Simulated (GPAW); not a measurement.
# Work function of 2H-MoSTe monolayer at several levels

Wanted: work functions and dipole of 2H-MoSTe monolayer, with the cost of each level. Where a layer proves gapped, the work function hangs on where the smearing puts the Fermi level, and the band edges take its place.

Calculated with GPAW 26.7.0; GPAW, PAW setups; layer in a repeated cell with vacuum, relaxation of atoms and in-plane cell, in the first sound run; inputs show where later runs differ.

**1. The starting structure**

The cell holds 3 atoms: 1 Te, 1 Mo and 1 S. Its edges and angles: a = 3.365 Å, b = 3.365 Å, c = 19.499 Å, α = 90.0°, β = 90.0°, γ = 120.0°. Vacuum lies along c.

**2. Relaxation**

The atoms are relaxed first, since the surface dipole, and with it the work function, follows the positions of the outer layers.

Input file run.py:

```python
import json
import numpy as np
from ase import Atoms
from ase.filters import FrechetCellFilter
from ase.optimize import BFGS
from gpaw import GPAW, PW

slab = Atoms(
    ['Te', 'Mo', 'S'],
    positions=[
        [-0.00000, 1.94278, 8.00000],
        [0.00000, 0.00000, 9.99684],
        [-0.00000, 1.94278, 11.49935]],
    cell=[[3.365, 0.0, 0.0], [-1.6825, 2.91418, 0.0], [0.0, 0.0, 19.4994]],
    pbc=[True, True, True])

slab.calc = GPAW(mode=PW(600), xc='PBE', kpts={'size': (9, 9, 1), 'gamma': True},
                 occupations={'name': 'fermi-dirac', 'width': 0.05}, nbands='160%',
                 convergence={'density': 1e-05}, maxiter=200,
                 symmetry={'tolerance': 1e-3}, txt='slab.txt')
result = {}
# The in-plane cell is free; stress needs a cell that repeats along all three vectors
path = []
opt = BFGS(FrechetCellFilter(slab, mask=[1, 1, 0, 0, 0, 1]), maxstep=0.2)
opt.attach(lambda: path.append((slab.get_potential_energy(), slab.positions.tolist(), slab.get_forces().tolist())))
result['relaxed'] = bool(opt.run(fmax=0.02, steps=45))
result['path'] = path
result['cell'] = slab.cell.tolist()
print('in-plane lattice', slab.cell.cellpar().round(4)[[0, 1, 5]])
energy = slab.get_potential_energy()
fermi = slab.calc.get_fermi_level()
v = slab.calc.get_electrostatic_potential().mean((0, 1)) - fermi
n = slab.calc.get_pseudo_density().mean((0, 1))
L = slab.cell[2, 2]
z = np.arange(len(v)) * L / len(v)
low, high = slab.positions[:, 2].min(), slab.positions[:, 2].max()
below, above = np.interp([low - 5.8, high + 5.8], z, v)
slopes = [np.interp(x, z, np.gradient(v, z)) for x in (low - 5.8, high + 5.8)]
eps = np.array([[slab.calc.get_eigenvalues(k, s) for k in range(len(slab.calc.get_ibz_k_points()))]
                for s in range(slab.calc.get_number_of_spins())]) - fermi
top, bottom = eps[eps < 0].max(), eps[eps > 0].min()
dipole = slab.get_dipole_moment()[2]
print(f'energy {energy:.4f} eV, Fermi level {fermi:.4f} eV, dipole {dipole:.5f} e A')
print(f'potential 5.8 A off the faces, from the Fermi level: lower {below:.4f} eV, upper {above:.4f} eV')
print(f'slope of the potential there: lower {slopes[0]:.5f}, upper {slopes[1]:.5f} eV/A')
print(f'nearest levels on the mesh: {top:.4f} and {bottom:.4f} eV')
print('magnetic moment', round(slab.get_magnetic_moment(), 3))
result.update(energy=energy, fermi=fermi, dipole=dipole, below=below, above=above, slopes=slopes, edges=[top, bottom],
              z=z.tolist(), v=v.tolist(), n=n.tolist(), positions=slab.positions.tolist(),
              forces=slab.get_forces(apply_constraint=False).tolist(), moments=slab.get_magnetic_moments().tolist())
json.dump(result, open('result.json', 'w'))
```

Command:

```
> OMP_NUM_THREADS=1 OPENBLAS_NUM_THREADS=1 python run.py
```

The log of the run:

```text
Step          Energy          fmax
BFGS:    0      -20.070312        1.070922
BFGS:    1      -20.095435        0.832614
BFGS:    2      -20.128555        0.254253
BFGS:    3      -20.130336        0.135161
BFGS:    4      -20.131443        0.084632
BFGS:    5      -20.132426        0.101193
BFGS:    6      -20.132986        0.096275
BFGS:    7      -20.133382        0.042407
BFGS:    8      -20.133458        0.012092
in-plane lattice [  3.3626   3.3626 120.    ]
energy -20.1335 eV, Fermi level -0.2018 eV, dipole -0.11193 e A
potential 5.8 A off the faces, from the Fermi level: lower 4.3818 eV, upper 4.8607 eV
slope of the potential there: lower -0.10576, upper -0.10585 eV/A
nearest levels on the mesh: -0.5102 and 0.5164 eV
magnetic moment 0.0
```

Wall time 3.7 min (1 thread of Arm Neoverse V1, shared host); peak memory 0.32 GiB.

This step gave:

```
dipole along the normal                    : -0.1119 e·Å
levels nearest the Fermi level on the mesh : -0.5102, 0.5164 eV from the Fermi level
```

The electrostatic potential energy of an electron (without an applied field's), less the Fermi level, planar mean by z:

z (Å), electrostatic potential energy of an electron (without an applied field's), less the Fermi level, planar mean (eV) and a bar from the least value:
```
      0.0        4.6 #############################
      0.5        4.6 #############################
      1.0        4.5 #############################
      1.5        4.5 #############################
      2.0        4.4 #############################
      2.5        4.4 #############################
      3.0        4.3 #############################
      3.5        4.3 #############################
      4.0        4.2 #############################
      4.5        4.1 #############################
      5.0        4.1 #############################
      5.5        4.0 #############################
      6.0        3.8 #############################
      6.5        3.1 ############################
      7.0        0.4 #########################
      7.5       -9.0 ###############
      8.0      -23.7 
      8.5      -14.3 ##########
      9.0       -4.8 ####################
      9.5      -10.9 #############
     10.0      -20.1 ####
     10.5       -9.9 ##############
     11.0       -8.3 ################
     11.5      -16.4 ########
     12.0       -2.4 ######################
     12.5        3.6 ############################
     13.0        4.9 ##############################
     13.5        5.2 ##############################
     14.0        5.2 ##############################
     14.5        5.1 ##############################
     15.0        5.1 ##############################
     15.5        5.0 ##############################
     16.0        5.0 ##############################
     16.5        4.9 ##############################
     17.0        4.9 ##############################
     17.5        4.8 ##############################
     18.0        4.8 ##############################
     18.5        4.7 ##############################
     19.0        4.7 #############################
```

Table of pseudo valence density, planar mean by z:

```csv
z (Å),"pseudo valence density, planar mean (e/Å³)"
4.5,1.3e-4
5.0,5.4e-4
5.5,0.00228
6.0,0.00958
6.5,0.0392
7.0,0.141
7.5,0.322
8.0,0.123
8.5,0.360
9.0,0.365
9.5,0.644
10.0,1.40
10.5,0.627
11.0,0.478
11.5,0.358
12.0,0.302
12.5,0.0932
13.0,0.0200
13.5,0.00412
14.0,8.9e-4
14.5,2.0e-4
15.0,4.7e-5
```

The relaxation lowered the energy of the cell by 0.0631 eV (energies extrapolated to zero smearing; the optimiser's log prints free energies). The largest force left on a free atom is 0.012 eV/Å.

**3. The slab's potential**

The work function is the vacuum plateau of the electrostatic potential less the Fermi level; a dipole layer lets the two faces have plateaus of their own.

This step: GPAW, PAW setups; slab in vacuum (GPAW 26.7.0).

The cell differs from the one that the last finished run ended in (c 19.499 → 19.373 Å).

Edit run.py of step 2 so:

```diff
@@ -3,4 +3,2 @@
 from ase import Atoms
-from ase.filters import FrechetCellFilter
-from ase.optimize import BFGS
 from gpaw import GPAW, PW
@@ -10,21 +8,14 @@
     positions=[
-        [-0.00000, 1.94278, 8.00000],
-        [0.00000, 0.00000, 9.99684],
-        [-0.00000, 1.94278, 11.49935]],
-    cell=[[3.365, 0.0, 0.0], [-1.6825, 2.91418, 0.0], [0.0, 0.0, 19.4994]],
-    pbc=[True, True, True])
+        [0.00000, 1.94141, 8.00000],
+        [-0.00000, 0.00000, 9.89988],
+        [0.00000, 1.94141, 11.37313]],
+    cell=[[3.36262, -0.0, 0.0], [-1.68131, 2.91212, 0.0], [0.0, 0.0, 19.3731]],
+    pbc=[True, True, False])
 
-slab.calc = GPAW(mode=PW(600), xc='PBE', kpts={'size': (9, 9, 1), 'gamma': True},
+slab.calc = GPAW(mode=PW(400), xc='PBE', kpts={'size': (9, 9, 1), 'gamma': True},
                  occupations={'name': 'fermi-dirac', 'width': 0.05}, nbands='160%',
                  convergence={'density': 1e-05}, maxiter=200,
+                 poissonsolver={'dipolelayer': 'xy'},
                  symmetry={'tolerance': 1e-3}, txt='slab.txt')
 result = {}
-# The in-plane cell is free; stress needs a cell that repeats along all three vectors
-path = []
-opt = BFGS(FrechetCellFilter(slab, mask=[1, 1, 0, 0, 0, 1]), maxstep=0.2)
-opt.attach(lambda: path.append((slab.get_potential_energy(), slab.positions.tolist(), slab.get_forces().tolist())))
-result['relaxed'] = bool(opt.run(fmax=0.02, steps=45))
-result['path'] = path
-result['cell'] = slab.cell.tolist()
-print('in-plane lattice', slab.cell.cellpar().round(4)[[0, 1, 5]])
 energy = slab.get_potential_energy()
```

The log of the run:

```text
energy -20.0808 eV, Fermi level -0.1820 eV, dipole -0.07943 e A
potential 5.8 A off the faces, from the Fermi level: lower 3.9060 eV, upper 5.3684 eV
slope of the potential there: lower 0.00002, upper -0.00003 eV/A
nearest levels on the mesh: -0.5025 and 0.5108 eV
magnetic moment 0.0
```

The job ended after 16 s (1 thread; peak memory 0.18 GiB).

Numbers from this step:

| Quantity | Value |
| --- | --- |
| dipole along the normal | -0.07943 e·Å |
| levels nearest the Fermi level on the mesh | -0.5025, 0.5108 eV from the Fermi level |
| upper work function | 5.368 eV |
| lower work function | 3.906 eV |
| upper ionisation energy | 5.871 eV |

Electrostatic potential energy of an electron (without an applied field's), less the Fermi level, planar mean against z:

z (Å), electrostatic potential energy of an electron (without an applied field's), less the Fermi level, planar mean (eV) and a bar from the least value:
```
      0.0        4.6 #############################
      0.5        3.9 #############################
      1.0        3.9 #############################
      1.5        3.9 #############################
      2.0        3.9 #############################
      2.5        3.9 #############################
      3.0        3.9 #############################
      3.5        3.9 #############################
      4.0        3.9 #############################
      4.5        3.9 #############################
      5.0        3.9 ############################
      5.5        3.8 ############################
      6.0        3.6 ############################
      6.5        2.8 ###########################
      7.0       -0.5 ########################
      7.5      -11.4 #############
      8.0      -24.0 
      8.5      -12.0 ############
      9.0       -4.7 ####################
      9.5      -12.8 ###########
     10.0      -19.5 #####
     10.5       -8.5 ################
     11.0       -9.7 ###############
     11.5      -15.0 #########
     12.0       -0.9 ########################
     12.5        4.0 #############################
     13.0        5.1 ##############################
     13.5        5.3 ##############################
     14.0        5.4 ##############################
     14.5        5.4 ##############################
     15.0        5.4 ##############################
     15.5        5.4 ##############################
     16.0        5.4 ##############################
     16.5        5.4 ##############################
     17.0        5.4 ##############################
     17.5        5.4 ##############################
     18.0        5.4 ##############################
     18.5        5.4 ##############################
     19.0        5.3 ##############################
```

Table of pseudo valence density, planar mean by z:

z (Å), pseudo valence density, planar mean (e/Å³) and a bar from the least value:
```
     0.00       0.00 
     0.43       0.00 
     1.08       0.00 
     1.51       0.00 
     2.15       0.00 
     2.58       0.00 
     3.01       0.00 
     3.66       0.00 
     4.09       0.00 
     4.74       0.00 
     5.17       0.00 
     5.60       0.00 
     6.24       0.02 
     6.67       0.07 ##
     7.32       0.30 ######
     7.75       0.22 #####
     8.18       0.20 ####
     8.83       0.37 ########
     9.26       0.44 #########
     9.90       1.45 ##############################
    10.33       0.73 ###############
    10.98       0.48 ##########
    11.41       0.36 #######
    11.84       0.34 #######
    12.48       0.08 ##
    12.92       0.02 
    13.56       0.00 
    13.99       0.00 
    14.42       0.00 
    15.07       0.00 
    15.50       0.00 
    16.14       0.00 
    16.57       0.00 
    17.01       0.00 
    17.65       0.00 
    18.08       0.00 
    18.73       0.00 
    19.16       0.00
```

The layer is gapped, so the Fermi level lies somewhere inside the gap, set by smearing and numerics, and these work functions are no property of the material; the band edges below the vacuum level are. The potential is flat to 2.8e-5 eV/Å where it is read, so the vacuum is wide enough.

**4. OptPBE vdW: xc = "optPBE-vdW"**

The same geometry under optPBE-vdW, to see how far the functional moves the levels against the vacuum (the van der Waals functionals take revPBE setups).

Edit run.py of step 3 so:

```diff
@@ -14,3 +14,3 @@
 
-slab.calc = GPAW(mode=PW(400), xc='PBE', kpts={'size': (9, 9, 1), 'gamma': True},
+slab.calc = GPAW(mode=PW(400), xc='optPBE-vdW', kpts={'size': (9, 9, 1), 'gamma': True},
                  occupations={'name': 'fermi-dirac', 'width': 0.05}, nbands='160%',
```

The log of the run:

```text
energy -54.0172 eV, Fermi level -0.3539 eV, dipole -0.08129 e A
potential 5.8 A off the faces, from the Fermi level: lower 4.1234 eV, upper 5.6202 eV
slope of the potential there: lower 0.00000, upper -0.00002 eV/A
nearest levels on the mesh: -0.5075 and 0.5082 eV
magnetic moment 0.0
```

Elapsed: 23 s, on 1 thread; peak memory 0.3 GiB.

This step gave:

```
dipole along the normal                    : -0.08129 e·Å
levels nearest the Fermi level on the mesh : -0.5075, 0.5082 eV from the Fermi level
upper work function                        : 5.620 eV
lower work function                        : 4.123 eV
upper ionisation energy                    : 6.128 eV
```

The electrostatic potential energy of an electron (without an applied field's), less the Fermi level, planar mean by z:

z (Å), electrostatic potential energy of an electron (without an applied field's), less the Fermi level, planar mean (eV) and a bar from the least value:
```
      0.0        4.9 #############################
      0.5        4.1 ############################
      1.0        4.1 ############################
      1.5        4.1 ############################
      2.0        4.1 ############################
      2.5        4.1 ############################
      3.0        4.1 ############################
      3.5        4.1 ############################
      4.0        4.1 ############################
      4.5        4.1 ############################
      5.0        4.1 ############################
      5.5        4.0 ############################
      6.0        3.8 ############################
      6.5        2.9 ###########################
      7.0       -0.4 ########################
      7.5      -11.4 #############
      8.0      -23.9 
      8.5      -12.0 ############
      9.0       -4.8 ###################
      9.5      -12.8 ###########
     10.0      -19.5 #####
     10.5       -8.5 ################
     11.0       -9.7 ##############
     11.5      -14.9 #########
     12.0       -0.8 #######################
     12.5        4.2 #############################
     13.0        5.3 ##############################
     13.5        5.5 ##############################
     14.0        5.6 ##############################
     14.5        5.6 ##############################
     15.0        5.6 ##############################
     15.5        5.6 ##############################
     16.0        5.6 ##############################
     16.5        5.6 ##############################
     17.0        5.6 ##############################
     17.5        5.6 ##############################
     18.0        5.6 ##############################
     18.5        5.6 ##############################
     19.0        5.6 ##############################
```

Table of pseudo valence density, planar mean by z:

```csv
z (Å),"pseudo valence density, planar mean (e/Å³)"
4,6.3e-5
5,8.6e-4
6,0.0124
7,0.169
8,0.126
9,0.365
10,1.33
11,0.475
12,0.264
13,0.0164
14,8.0e-4
15,5.2e-5
```

Force by atom:

```csv
atom,x (eV/Å),y (eV/Å),z (eV/Å),size
Te1,0.000,0.000,-0.305,0.305
Mo2,0.000,0.000,-0.042,0.042
S3,0.000,0.000,0.347,0.347
```

The highest filled level lies 0.507 eV under the Fermi level, so the ionisation energy from the upper face is 5.620 + 0.507 = 6.128 eV, against 5.871 eV in the base run.

**5. Self-consistent run: xc = "RPBE"**

The same geometry under RPBE, to see how far the functional moves the levels against the vacuum.

Edit run.py of step 4 so:

```diff
@@ -14,3 +14,3 @@
 
-slab.calc = GPAW(mode=PW(400), xc='optPBE-vdW', kpts={'size': (9, 9, 1), 'gamma': True},
+slab.calc = GPAW(mode=PW(400), xc='RPBE', kpts={'size': (9, 9, 1), 'gamma': True},
                  occupations={'name': 'fermi-dirac', 'width': 0.05}, nbands='160%',
```

The log of the run:

```text
energy -18.8559 eV, Fermi level -0.0893 eV, dipole -0.08073 e A
potential 5.8 A off the faces, from the Fermi level: lower 3.7979 eV, upper 5.2844 eV
slope of the potential there: lower 0.00001, upper -0.00003 eV/A
nearest levels on the mesh: -0.5052 and 0.5139 eV
magnetic moment 0.0
```

The job ended after 15 s (1 thread; peak memory 0.18 GiB).

This step gave:

* dipole along the normal: -0.08073 e·Å
* levels nearest the Fermi level on the mesh: -0.5052, 0.5139 eV from the Fermi level
* upper work function: 5.284 eV
* lower work function: 3.798 eV
* upper ionisation energy: 5.790 eV

The highest filled level lies 0.505 eV under the Fermi level, so the ionisation energy from the upper face is 5.284 + 0.505 = 5.790 eV, against 5.871 eV in the base run.

**6. Self-consistent run: xc = "vdW-DF2"**

The same geometry under vdW-DF2, to see how far the functional moves the levels against the vacuum (the van der Waals functionals take revPBE setups).

Edit run.py of step 5 so:

```diff
@@ -14,3 +14,3 @@
 
-slab.calc = GPAW(mode=PW(400), xc='RPBE', kpts={'size': (9, 9, 1), 'gamma': True},
+slab.calc = GPAW(mode=PW(400), xc='vdW-DF2', kpts={'size': (9, 9, 1), 'gamma': True},
                  occupations={'name': 'fermi-dirac', 'width': 0.05}, nbands='160%',
```

The log of the run:

```text
energy -231.7404 eV, Fermi level -0.4057 eV, dipole -0.08369 e A
potential 5.8 A off the faces, from the Fermi level: lower 4.2268 eV, upper 5.7682 eV
slope of the potential there: lower -0.00008, upper 0.00001 eV/A
nearest levels on the mesh: -0.5174 and 0.5125 eV
magnetic moment 0.0
```

Run time: 24 s. Hardware: 1 thread; peak memory 0.3 GiB.

Numbers from this step:

- dipole along the normal: -0.08369 e·Å
- levels nearest the Fermi level on the mesh: -0.5174, 0.5125 eV from the Fermi level
- upper work function: 5.768 eV
- lower work function: 4.227 eV
- upper ionisation energy: 6.286 eV

The highest filled level lies 0.517 eV under the Fermi level, so the ionisation energy from the upper face is 5.768 + 0.517 = 6.286 eV, against 5.871 eV in the base run.

**7. Self-consistent run: xc = "revPBE"**

The same geometry under revPBE, to see how far the functional moves the levels against the vacuum.

Edit run.py of step 6 so:

```diff
@@ -14,3 +14,3 @@
 
-slab.calc = GPAW(mode=PW(400), xc='vdW-DF2', kpts={'size': (9, 9, 1), 'gamma': True},
+slab.calc = GPAW(mode=PW(400), xc='revPBE', kpts={'size': (9, 9, 1), 'gamma': True},
                  occupations={'name': 'fermi-dirac', 'width': 0.05}, nbands='160%',
```

The log of the run:

```text
energy -19.0542 eV, Fermi level -0.0949 eV, dipole -0.08009 e A
potential 5.8 A off the faces, from the Fermi level: lower 3.8014 eV, upper 5.2762 eV
slope of the potential there: lower 0.00001, upper -0.00003 eV/A
nearest levels on the mesh: -0.5019 and 0.5113 eV
magnetic moment 0.0
```

It took 15 s on 1 thread; peak memory 0.18 GiB.

This step gave:

- dipole along the normal: -0.08009 e·Å
- levels nearest the Fermi level on the mesh: -0.5019, 0.5113 eV from the Fermi level
- upper work function: 5.276 eV
- lower work function: 3.801 eV
- upper ionisation energy: 5.778 eV

The highest filled level lies 0.502 eV under the Fermi level, so the ionisation energy from the upper face is 5.276 + 0.502 = 5.778 eV, against 5.871 eV in the base run.

(Part 1 of 2 ends here.)

[Logs are printed without paths, hosts, clocks, repeated set-up lines and the standing remarks that a program may print on its own settings, such as how far it seeks lower states.]

[Hosts, paths, dates, database ids (printed as entryN), source tags and the programs' standing remarks are cut or masked in the printed files.]
